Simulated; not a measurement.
## A bimetallic surface: Hf on Al(111), half in the top layer, both faces

Aim: core-level shifts, shell centres and work function of Hf on Al(111), half in the top layer, both faces. Spin–orbit coupling is left out of the bands throughout.

Method: DFT, LDA, plane-wave PAW, default files, scalar-relativistic.

Report form: the programs' logs are mostly left out.

## (1) Starting point

The cell holds 5 atoms: 5 Al. Cell: a = 2.857 Å, b = 2.857 Å, c = 23.330 Å, α = 90.0°, β = 90.0°, γ = 60.0°. It derives from Al. Vacuum lies along c.

## (2) The clean face

The clean face is the reference for what the added atoms change.

File input.yaml:

```yaml
crystal:
  lattice:
    - [2.856711396, 0.0, 0.0]
    - [1.428355698, 2.4739846402, 0.0]
    - [0.0, 0.0, 23.3299803501]
  atoms:
    - { symbol: Al, position: [0.0, 0.0, 0.699956884] }
    - { symbol: Al, position: [0.666666667, 0.666666667, 0.599978442] }
    - { symbol: Al, position: [0.333333333, 0.333333333, 0.5] }
    - { symbol: Al, position: [0.0, 0.0, 0.400021558] }
    - { symbol: Al, position: [0.666666667, 0.666666667, 0.300043116] }
kpoints:
  mp_grid: { grid: [18, 18, 1] }
scf:
  occupations: { method: fermi_dirac, width: 0.05 }
  n_extra_bands: 12
hamiltonian:
  xc: lda
  pseudopotentials: { kind: paw }
output:
  forces: true
  write_potential: true
  volumetric_format: []
  dos:
    projected: true
    de: 0.05
    e_range: [-30, 12]
    method: { smearing: { sigma: 0.1, scheme: gaussian } }
relax:
  f_tol: 0.03
  max_steps: 50
  constraints: [{ sites: [2] }]
```

Launch:

```console
$ dft run input.yaml --threads 4 --pin off --max-ram 14336MiB --backend cpu --events-out ev --progress --plain --runs-dir out
```

It took 4.2 s on 4 threads of Arm Neoverse V2, shared host; peak memory 0.45 GiB; 16 s of CPU time.

The steps of the relaxation:

```csv
step,energy less that of the first step (eV),largest force component (eV/Å)
1,0.0000,0.1035
2,-0.0089,0.0489
3,-0.0102,0.0027
```

Forces are held to the 12 operations that the run works with; a distortion that breaks them can't arise in this run.

The atoms that moved most (Å):

```csv
atom,dx,dy,dz,length
Al5,0.000,0.000,0.075,0.075
Al1,0.000,0.000,-0.075,0.075
Al4,0.000,0.000,0.056,0.056
Al2,0.000,0.000,-0.056,0.056
```

The relaxed structure:

```xyz
5
Lattice="2.8567 0.0000 0.0000 1.4284 2.4740 0.0000 0.0000 0.0000 23.3300" Properties=species:S:1:pos:R:3
Al    0.0000    0.0000   16.2545
Al    2.8567    1.6493   13.9417
Al    1.4284    0.8247   11.6650
Al    0.0000    0.0000    9.3883
Al    2.8567    1.6493    7.0755
```

Numbers from this step:

| Item | Value |
| --- | --- |
| free energy | -2563.4938 eV |
| energy at zero smearing | -2563.4862 eV |
| smearing term TS | 0.01505 eV |
| Fermi energy | 1.773 eV |
| symmetry operations | 12 |
| zero of energy | Fermi level |
| share of occupied states in no projected shell | 0.0152 of the occupied states in the window |
| DOS at the Fermi level | 1.718 states/eV/cell |
| work function, upper face | 4.283 eV |
| work function, lower face | 4.283 eV |

The DOS has structure finer than the step of the table below, so its rows give means over 0.5 eV, whole bins alone (the curve runs from -12.7 to 5.92 eV). Peaks (eV: height): total 2.12: 3.55, 2.83: 3.36, 3.33: 4.17, 3.92: 3.11, 4.72: 4.25, 5.22: 3.85, 5.53: 3.94; Al 3p 2.12: 2.31, 2.83: 2.13, 3.33: 2.59, 3.92: 1.91, 4.62: 2.27, 5.22: 2.13, 5.53: 2.23; Al 3s -0.97: 0.868, -0.17: 0.884, 0.62: 0.798, 1.32: 0.830, 2.12: 0.914, 2.83: 0.844, 3.33: 0.937.

DOS against E, zero at the Fermi level; means over each step; values in states/eV/cell:

```csv
E (eV),total,Al 3p,Al 3s
-11.5,3.8e-5,5.0e-6,3.3e-5
-11.0,0.138,0.0319,0.106
-10.5,0.318,0.128,0.190
-10.0,0.559,0.278,0.280
-9.5,0.638,0.369,0.268
-9.0,0.821,0.494,0.326
-8.5,0.828,0.518,0.308
-8.0,0.953,0.619,0.332
-7.5,1.18,0.756,0.416
-7.0,1.12,0.717,0.398
-6.5,1.38,0.911,0.462
-6.0,1.03,0.679,0.347
-5.5,1.72,1.09,0.610
-5.0,1.38,0.851,0.520
-4.5,1.69,1.10,0.580
-4.0,1.43,0.937,0.478
-3.5,1.87,1.29,0.554
-3.0,1.99,1.44,0.516
-2.5,1.91,1.47,0.410
-2.0,1.81,1.32,0.451
-1.5,1.77,1.25,0.476
-1.0,2.13,1.38,0.689
-0.5,2.15,1.37,0.695
0.0,2.22,1.54,0.580
0.5,2.33,1.50,0.703
1.0,1.99,1.34,0.520
1.5,2.52,1.58,0.751
2.0,2.93,1.94,0.735
2.5,2.00,1.32,0.481
3.0,2.79,1.76,0.649
3.5,3.01,1.85,0.651
4.0,2.69,1.67,0.513
4.5,3.65,2.04,0.593
5.0,3.41,1.79,0.493
5.5,3.56,1.95,0.452
```

Maxima picked by a test of local sharpness, so broad peaks and shoulders can be missing; peaks within 0.45 eV of a curve's cut are left out. Valence peaks, by row, the first 40 of 68 rows:

```csv
photon energy (eV),binding energy (eV),height (% of the maximum within 13 eV),main shell,its share (%)
21.2,10,36.84,Al 3s,89.34
21.2,9.55,35.81,Al 3s,86.25
21.2,8.8,50.5,Al 3s,84.51
21.2,8.15,52.26,Al 3s,82.26
21.2,7.35,63.57,Al 3s,82.69
21.2,6.45,65.41,Al 3s,81.25
21.2,5.45,85.69,Al 3s,82.83
21.2,4.5,81.8,Al 3s,81.78
21.2,3.55,83.17,Al 3s,78.7
21.2,3,79.41,Al 3s,75.14
21.2,2.15,71.98,Al 3s,72.38
21.2,1.6,73.31,Al 3s,75.36
21.2,0.95,100,Al 3s,80.79
21.2,0.4,97.59,Al 3s,80.1
100,9.95,27.85,Al 3s,60.54
100,9.5,29.7,Al 3s,53.34
100,8.8,44.5,Al 3s,51.08
100,8.15,48.8,Al 3p,53.31
100,7.4,59.01,Al 3p,52.28
100,6.45,63.13,Al 3p,54.81
100,5.45,80.18,Al 3p,52.45
100,4.5,78.77,Al 3p,54.52
100,3.55,86.58,Al 3p,59.29
100,3,88.47,Al 3p,64.15
100,2.25,86.61,Al 3p,68.76
100,1.6,82.11,Al 3p,63.37
100,0.95,100,Al 3p,56.53
100,0.35,98.81,Al 3p,58.31
1254,10,38.11,Al 3s,91.63
1254,9.55,36.79,Al 3s,89.16
1254,8.8,51.23,Al 3s,87.64
1254,8.15,52.78,Al 3s,85.82
1254,7.35,64.04,Al 3s,86.11
1254,6.45,65.66,Al 3s,84.95
1254,5.45,86.29,Al 3s,86.32
1254,4.5,82.19,Al 3s,85.48
1254,3.55,82.78,Al 3s,82.89
1254,3,78.62,Al 3s,79.88
1254,2.15,70.53,Al 3s,77.51
1254,1.6,72.19,Al 3s,79.97
```

From the Fermi level. Planar mean, electrostatic potential against z:

z (Å), planar mean, electrostatic potential (eV) and a bar from the least value:
```
      0.0       4.28 ##############################
      0.5       4.28 ##############################
      1.0       4.28 ##############################
      1.5       4.28 ##############################
      2.0       4.28 ##############################
      2.5       4.28 ##############################
      3.0       4.28 ##############################
      3.5       4.28 ##############################
      4.0       4.26 ##############################
      4.5       4.19 ##############################
      5.0       3.97 #############################
      5.5       3.19 ###########################
      6.0       0.73 #####################
      6.5      -5.26 ######
      7.0      -7.31 
      7.5      -6.53 ##
      8.0      -1.47 ###############
      8.5      -1.82 ##############
      9.0      -6.79 ##
      9.5      -7.41 
     10.0      -5.04 ######
     10.5      -0.67 #################
     11.0      -4.43 ########
     11.5      -7.35 
     12.0      -6.99 #
     12.5      -2.43 #############
     13.0      -1.43 ###############
     13.5      -6.50 ##
     14.0      -7.44 
     14.5      -5.56 #####
     15.0      -0.67 #################
     15.5      -3.31 ###########
     16.0      -7.13 #
     16.5      -7.14 #
     17.0      -3.13 ###########
     17.5       1.91 ########################
     18.0       3.56 ############################
     18.5       4.08 #############################
     19.0       4.22 ##############################
     19.5       4.27 ##############################
     20.0       4.28 ##############################
     20.5       4.28 ##############################
     21.0       4.28 ##############################
     21.5       4.28 ##############################
     22.0       4.28 ##############################
     22.5       4.28 ##############################
     23.0       4.28 ##############################
```

The spectra weight each projected shell by its atomic cross section (Dirac–Hartree–Slater) and angular factor, for linear light with the analyser at 10° from the polarisation. Broadening, on top of any smearing of the DOS itself: a Gaussian of 0.3 eV and a Lorentzian of 0.1 eV plus 0 times the binding energy (full widths), Fermi edge at 20 K. Each atom is damped by exp[−depth/(λ cos θ)], θ = 30° from the normal, λ from the universal curve. Curves are cut 10 eV under the photon energy, above any shell that the free atom's threshold puts out of reach, or at the lower edge of the window: 11.2 eV at 21.2 eV, 12.7 eV at 100 eV, 12.7 eV at 1253.6 eV, 12.7 eV at 1486.7 eV and 12.7 eV at 5414.7 eV. Dipole terms alone, which is rough above 3 keV; no background, satellites or final-state effects.

Share of each shell in the spectrum's area (%), by photon energy:

```csv
shell,21.2 eV,100 eV,1253.6 eV,1486.7 eV,5414.7 eV
Al 3s,80.7,43.6,84.5,86.9,96.8
Al 3p,19.3,56.4,15.5,13.1,3.2
```

Cross sections used, in Mb an electron:

```csv
shell,21.2 eV,100 eV,1253.6 eV,1486.7 eV,5414.7 eV
Al 3s,0.15,0.053,5.1e-4,3.5e-4,1.3e-5
Al 3p,0.070,0.040,6.9e-5,4.0e-5,4.4e-7
```

At the Fermi level the DOS is 1.72 states/eV a cell, and on the broadened curves Al 3p holds 72 % of the total there.

## (3) Relaxation

System of this step: HfAl4. The cell holds 20 atoms: 4 Hf and 16 Al. Cell: a = 5.713 Å, b = 5.713 Å, c = 23.330 Å, α = 90.0°, β = 90.0°, γ = 60.0°. It derives from Al. How the cell was made: overlayer; added: Hf; how: half in the top layer, both faces. Regions: L1, 4 atoms (2 Al and 2 Hf); L2, 4 atoms (4 Al); L3, 4 atoms (4 Al); rest, 8 atoms (6 Al and 2 Hf). Vacuum lies along c.

The cut or typed positions aren't at rest, and spectra shift with geometry, so the relaxation comes first. 4 atoms are held to stand for the bulk.

File input.yaml:

```yaml
crystal:
  lattice:
    - [5.713422792, 0.0, 0.0]
    - [2.856711396, 4.9479692804, 0.0]
    - [0.0, 0.0, 23.3299803501]
  atoms:
    - { symbol: Hf, position: [0.0, 0.0, 0.699956884] }
    - { symbol: Hf, position: [0.5, 0.0, 0.699956884] }
    - { symbol: Al, position: [0.0, 0.5, 0.699956884] }
    - { symbol: Al, position: [0.5, 0.5, 0.699956884] }
    - { symbol: Al, position: [0.833333333, 0.333333333, 0.599978442] }
    - { symbol: Al, position: [0.333333333, 0.333333333, 0.599978442] }
    - { symbol: Al, position: [0.833333333, 0.833333333, 0.599978442] }
    - { symbol: Al, position: [0.333333333, 0.833333333, 0.599978442] }
    - { symbol: Al, position: [0.166666667, 0.166666667, 0.5] }
    - { symbol: Al, position: [0.666666667, 0.166666667, 0.5] }
    - { symbol: Al, position: [0.166666667, 0.666666667, 0.5] }
    - { symbol: Al, position: [0.666666667, 0.666666667, 0.5] }
    - { symbol: Al, position: [0.0, 0.0, 0.400021558] }
    - { symbol: Al, position: [0.5, 0.0, 0.400021558] }
    - { symbol: Al, position: [0.0, 0.5, 0.400021558] }
    - { symbol: Al, position: [0.5, 0.5, 0.400021558] }
    - { symbol: Hf, position: [0.833333333, 0.333333333, 0.300043116] }
    - { symbol: Hf, position: [0.333333333, 0.333333333, 0.300043116] }
    - { symbol: Al, position: [0.833333333, 0.833333333, 0.300043116] }
    - { symbol: Al, position: [0.333333333, 0.833333333, 0.300043116] }
kpoints:
  mp_grid: { grid: [6, 6, 1] }
scf:
  occupations: { method: fermi_dirac, width: 0.05 }
  n_extra_bands: 16
hamiltonian:
  xc: lda
  pseudopotentials: { kind: paw }
output:
  forces: true
  write_potential: true
  volumetric_format: []
relax:
  f_tol: 0.03
  max_steps: 45
  constraints: [{ sites: [8, 9, 10, 11] }]
```

The job ended after 82 s (4 threads; peak memory 1.8 GiB).

Step by step:

```csv
step,energy less that of the first step (eV),largest force component (eV/Å)
1,0.0000,0.4612
2,-0.1934,0.4586
3,-0.2968,0.1102
4,-0.3419,0.1029
5,-0.3660,0.0708
6,-0.3762,0.0341
7,-0.3774,0.0079
```

The run keeps the 8 symmetry operations that it works with, so distortions that break them were not tested.

The atoms that moved most (Å):

```csv
atom,dx,dy,dz,length
Al19,0.000,0.433,-0.231,0.491
Al20,0.000,0.433,-0.231,0.491
Al4,0.000,-0.433,0.231,0.491
Al3,0.000,-0.433,0.231,0.491
Hf17,0.000,0.432,0.228,0.488
Hf18,0.000,0.432,0.228,0.488
Hf2,0.000,-0.432,-0.228,0.488
Hf1,0.000,-0.432,-0.228,0.488
```

This step gave:

| Item | Value |
| --- | --- |
| free energy | -70110.4254 eV |
| energy at zero smearing | -70110.3762 eV |
| smearing term TS | 0.09828 eV |
| Fermi energy | 3.600 eV |
| symmetry operations | 8 |
| work function, upper face | 4.409 eV |
| work function, lower face | 4.409 eV |

The relaxation ends 19 meV an atom lower, with a largest force component of 0.0079 eV/Å on the free atoms. Between step 2 and this run (20 atoms) the value for the work function, upper face moves from 4.28 eV to 4.41 eV (+3 %).

## (4) Layer-resolved bands, DOS and potential

The main run: bands along the zone's path, each state's share in the top and middle regions, the DOS and the planar potential. The cell holds 4 small cells, so the bands are unfolded.

File input.yaml:

```yaml
crystal:
  lattice:
    - [5.713422792, 0.0, 0.0]
    - [2.856711396, 4.9479692804, 0.0]
    - [0.0, 0.0, 23.3299803501]
  atoms:
    - { symbol: Hf, position: [0.043625784, -0.0872515679, 0.6901775517] }
    - { symbol: Hf, position: [0.543625784, -0.0872515679, 0.6901775517] }
    - { symbol: Al, position: [0.0437659179, 0.4124681643, 0.7098562201] }
    - { symbol: Al, position: [0.5437659179, 0.4124681643, 0.7098562201] }
    - { symbol: Al, position: [0.8294283684, 0.3411432631, 0.6037441309] }
    - { symbol: Al, position: [0.3294283684, 0.3411432631, 0.6037441309] }
    - { symbol: Al, position: [0.8318096939, 0.8363806121, 0.5913108949] }
    - { symbol: Al, position: [0.3318096939, 0.8363806121, 0.5913108949] }
    - { symbol: Al, position: [0.1666666667, 0.1666666667, 0.5] }
    - { symbol: Al, position: [0.6666666667, 0.1666666667, 0.5] }
    - { symbol: Al, position: [0.1666666667, 0.6666666667, 0.5] }
    - { symbol: Al, position: [0.6666666667, 0.6666666667, 0.5] }
    - { symbol: Al, position: [0.0039049649, -0.0078099298, 0.3962558691] }
    - { symbol: Al, position: [0.5039049649, -0.0078099298, 0.3962558691] }
    - { symbol: Al, position: [0.0015236394, 0.4969527212, 0.4086891051] }
    - { symbol: Al, position: [0.5015236394, 0.4969527212, 0.4086891051] }
    - { symbol: Hf, position: [0.7897075494, 0.4205849013, 0.3098224483] }
    - { symbol: Hf, position: [0.2897075494, 0.4205849013, 0.3098224483] }
    - { symbol: Al, position: [0.7895674155, 0.9208651691, 0.2901437799] }
    - { symbol: Al, position: [0.2895674155, 0.9208651691, 0.2901437799] }
kpoints:
  mp_grid: { grid: [12, 12, 1] }
scf:
  occupations: { method: fermi_dirac, width: 0.05 }
  n_extra_bands: 20
hamiltonian:
  xc: lda
  pseudopotentials: { kind: paw }
output:
  forces: true
  write_potential: true
  volumetric_format: []
  dos:
    projected:
      site_lists:
        layer_1: [3, 2, 1, 0]
        layer_2: [4, 5, 6, 7]
        layer_3: [8, 9, 10, 11]
        other_layers: [12, 13, 14, 15, 16, 17, 18, 19]
    de: 0.05
    e_range: [-30, 12]
    method: { smearing: { sigma: 0.15, scheme: gaussian } }
  eigenstates:
    kpoints:
      - [0.33333333, -0.33333333, 0.0]
      - [0.25, -0.375, 0.0]
      - [0.16666667, -0.41666667, 0.0]
      - [0.08333333, -0.45833333, 0.0]
      - [0.0, 0.5, 0.0]
      - [-0.08333333, 0.45833333, 0.0]
      # [... 29 more points ...]
      - [0.25, 0.5, 0.0]
      - [0.29166667, -0.41666667, 0.0]
    e_range: [-8.0, 4.0]
    unfold:
      supercell_matrix: [[2, 0, 0], [0, 2, 0], [0, 0, 1]]
      layers:
        axis: 3
        edges: [0.118691, 0.431516, 0.431616, 0.568382, 0.568482, 0.881308]
```

Run time: 91 s. Hardware: 4 threads; peak memory 3 GiB.

Numbers from this step:

- free energy: -70110.4078 eV
- energy at zero smearing: -70110.3570 eV
- smearing term TS: 0.1016 eV
- Fermi energy: 3.610 eV
- share of occupied states in no projected shell: 0.0062 of the occupied states in the window
- DOS at the Fermi level: 12.40 states/eV/cell

A(k,E), total over k along the path and E. Zero: Fermi level.

Ten even steps from '0' (0.02 eV⁻¹) to '9' (3.77 eV⁻¹), each cell a mean:
```
124553300010000124442200022441
221314322200000024443310135432
656466433321112334566455553236
334652112223433210234534446443
452334111000000112211245433423
313350111000000123342245544544
434421344431112221343421143455
884514322345444333235334434677
568443221011112111125311234675
676433311100110011343465532346
578742233111000013202423334366
651101001322223320003433233355
933233100012221100131243444549
121311210000100000210233355462
131121031000000003103234421510
023112102300000120031044478210
011311200133333211211216631000
003112121000000002111120000000
000110302100000020111210000000
000211020220001211203210000000
000022012013332012031200000000
000011301300000220211000000000
```
Columns: k along the path (Å⁻¹) from 0 to 3.47; rows upwards: E (eV) from -7.7 to 2.76.

A(k,E), top over k along the path and E. Zero: Fermi level.

Ten even steps from '_' (0.01 eV⁻¹) to '@' (1.36 eV⁻¹), each cell a mean:
```
..::++++++--..______::..______::--**++++::::______..--====..
::::..--..--::::::::____________::**++====--..__..--++==--::
**++**==**++======--::......::--==++**####++**++++++------**
----==**==::..::::----======--::....::--==**==++====++====--
==++::----==........________....::::::....--++++==----==--==
==..------......::..______......----==--::::++**##++++++++==
++====--::..==++++**==::::::------::==++--==::..::++==++++**
@@@@----::++==----==++****++++======::--**====++==--==**%%%%
******--==------::__..::::::::::......::==--....::--++**##**
******======--....::__..............--====++##++++==::====**
**##@@@@**::::----..::..______..::--::..::==--==----++==++**
====..........__::--::::::------::______--====--::==--==++==
++--==--==--..____....::::::....____..--::..--==++==++**--++
..::::--....--..______....__________--..__::------++++----::
__::....::..__--::______________..--..__--::::====::..::..__
__..--..::::..__::--..________::--____--....====--++++::..__
______--....::____..========--::....--....::..====::________
____....::::..--..________________--....::....______________
________..__--..--..__________..::__::::..::________________
______......__--__----..____..--..::::__--..________________
________..::....::__..--==--::__..--__--__..________________
____________--__..--__________::--__::..____________________
```
Columns: k along the path (Å⁻¹) from 0 to 3.47; rows upwards: E (eV) from -7.7 to 2.76.

(Continued in part 2 of 3.)

[Logs are printed without paths, hosts, clocks, repeated set-up lines and the standing remarks that a program may print on its own settings, such as how far it seeks lower states.]

[Hosts, paths, dates, database ids (printed as entryN), source tags and the programs' standing remarks are cut or masked in the printed files.]

[Maps of the electrostatic potential energy from the program leave out the sawtooth potential of an applied field or a dipole correction, so their vacuum need not be flat; work functions include it.]
